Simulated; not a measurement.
# Calculated records

```xyz
1
Lattice="-1.772 1.772 1.772 1.772 -1.772 1.772 1.772 1.772 -1.772" Properties=species:S:1:pos:R:3 pbc="T T T" subject="Lattice dynamics of Hf (model cell, started as body-centred cubic)" method="DFT PBE, scalar-relativistic, plane waves, PAW; PAW set soft_1" program="unnamed code" settings_of_one_run="cutoff 420 eV, 16×16×16 k-mesh, 4×4×4 q-mesh, Methfessel-Paxton occupations, smearing width 0.2 eV, PAW set soft 1" cost="3 runs, 2.8 min in all on 4 threads of Arm Neoverse V2, shared host (the runs of this entry)" notes="This is not the structure that Hf takes at ambient pressure and room temperature (hexagonal, No. 194); it is a model or a phase of other conditions. The program’s warnings: vibrations at or below zero. With no gap, or one that is small against the smearing, the frequencies hang on the k mesh and the smearing, most of all near Kohn anomalies. Spin-orbit coupling is left out, which can matter for the heavy elements here. The starting cell was built on a prototype and not taken from a measurement, so the phase need not exist. These are harmonic frequencies at zero temperature: anharmonic shifts, linewidths and thermal expansion are left out." space_group_after_relaxation_within_0p01_a="Im-3m" volume_per_atom="22.3 Å³" electronic_character="no gap on this mesh" lowest_mode_on_the_q_mesh_acoustic_modes_at_gamma_apart="-91.3 cm⁻¹" highest_frequency_on_the_path_or_at_a_solved_wavevector="130 cm⁻¹" imaginary_modes_on_the_4x4x4_q_mesh="yes"
Hf    0.000    0.000    0.000
```

[Logs are printed without paths, hosts, clocks, repeated set-up lines and the standing remarks that a program may print on its own settings, such as how far it seeks lower states.]

[Hosts, paths, dates, database ids (printed as entryN), source tags and the programs' standing remarks are cut or masked in the printed files.]
